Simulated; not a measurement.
## (SrO)1(MgS)3 [001] superlattice, started as rocksalt type, mode at Γ of 201.3i cm⁻¹, pattern of space group no. 99: energy from the parent against largest atomic shift, fitted and tested on a withheld row

System: (SrO)1(MgS)3 [001] superlattice, started as rocksalt type, mode at Γ of 201.3i cm⁻¹, pattern of space group no. 99, 3 Mg, 1 O, 3 S and 1 Sr in the cell. Cell as run: a = 3.656, b = 3.656, c = 10.831 Å, angles 90.0, 90.0, 90.0°, 8 atoms. From the study “(SrO)1(MgS)3 [001] superlattice, started as rocksalt type: a soft mode frozen in”.

Method: DFT PBE, scalar-relativistic, plane waves, PAW. Settings shared by all rows: cutoff 420 eV. Each path keeps the symmetry of its pattern, so a lower phase may lie along a pattern not tried. The starting cell was built on a prototype and not taken from a measurement, so the phase need not exist.

Results; the value marked ? is withheld:

```csv
largest atomic shift (Å),energy from the parent (meV/atom)
0,0.00
0.04,-0.55
0.08,?
0.14,-6.43
0.22,-14.64
0.32,-25.46
0.45,-25.45
0.6,53.18
```

**Question.** Fit the rows given and predict the energy from the parent at largest atomic shift = 0.08 Å.

**Law.** Measured from the parent, where it is zero, the energy is expanded in even powers of the amplitude, as for a mode whose two signs are alike. In symbols, E = c2 u² + c4 u⁴ + c6 u⁶, with energy from the parent in meV/atom.

**Fit.** Least squares on 6 rows gives c2 = -337.098, c4 = 656.949 and c6 = 1915.95.

```csv
largest atomic shift (Å),computed,fit,computed − fit
0.04,-0.55,-0.538,-0.012
0.14,-6.43,-6.340,-0.090
0.22,-14.64,-14.559,-0.081
0.32,-25.46,-25.573,0.113
0.45,-25.45,-25.414,-0.036
0.6,53.18,53.176,0.004
```

The quadratic term is negative, so the parent is unstable along this mode; the fit's minimum lies at u = 0.392 Å, 29.3 meV/atom down.

**Prediction.** At largest atomic shift = 0.08 Å the law predicts -2.130 meV/atom. The computed value is -2.17 meV/atom, 0.040 below the prediction. The row lies between fitted rows, so this is an interpolation. The miss is smaller than the rms residual of the fit, 0.069.

Wall times in the study that this comes from, which may hold more runs than are used here (PBE, SrMg3S3O, 8 atoms, cutoff 420 eV), all on 4 threads of Arm Neoverse V1, shared host:

| run | k-mesh | runs | wall time |
| --- | --- | --- | --- |
| SCF | 6×6×2 | 1 | 2.4 s |
| cell relaxation | 6×6×2 | 2 | 8.2 to 12 s each |
| cell relaxation | 8×8×2 | 1 | 12 s |
| DFPT phonons and Raman tensors | 8×8×2 | 1 | 6.5 min |
| SCF | 8×8×2 | 9 | 2.5 to 7.1 s each |

[Logs are printed without paths, hosts, clocks, repeated set-up lines and the standing remarks that a program may print on its own settings, such as how far it seeks lower states.]

[Hosts, paths, dates, database ids (printed as entryN), source tags and the programs' standing remarks are cut or masked in the printed files.]
